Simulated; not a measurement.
Entries from a set of simulations; values are calculated unless marked as measured.

```json
{"subject": "1T-VS2 monolayer in a perpendicular field", "lattice_ang": [[3.3152, 0.0, 0.0], [-1.6576, 2.871, 0.0], [0.0, 0.0, 20.9361]], "atoms": [["S", 0.6667, 0.3333, 0.4299], ["V", 1.0, 1.0, 0.5], ["S", 0.3333, 0.6667, 0.5701]], "method": "plane-wave DFT, PBE+U-D3(BJ), built-in PAW (and 1 further level or step)", "program": "unnamed code", "settings_of_one_run": "cutoff 420 eV, 18×18×1 k-mesh, smearing width 0.02585 eV, collinear spin, 1 layers, stack 1T-VS2 monolayer, Hubbard terms V d U_eff 4 eV, starting moments -0.22 1.6 -0.22 μB", "cost": "7 runs, 46 min in all on 2 threads of Arm Neoverse V2, shared host (the runs of this entry)", "notes": "The run is spin-polarised, with a total moment of 1.16 μB a cell (absolute 2.31). The program’s warnings: filled band counts differ across k points, stability check not made and xc potential rough in thin density.", "results": {"gap_without_field": "none", "work_function_upper_face": "6.24 eV", "equivalent_conductor_thickness_atoms_held": "4.87 Å"}}
```

[Logs are printed without paths, hosts, clocks, repeated set-up lines and the standing remarks that a program may print on its own settings, such as how far it seeks lower states.]

[Hosts, paths, dates, database ids (printed as entryN), source tags and the programs' standing remarks are cut or masked in the printed files.]

[Maps of the electrostatic potential energy from the program leave out the sawtooth potential of an applied field or a dipole correction, so their vacuum need not be flat; planar profiles and work functions include it.]
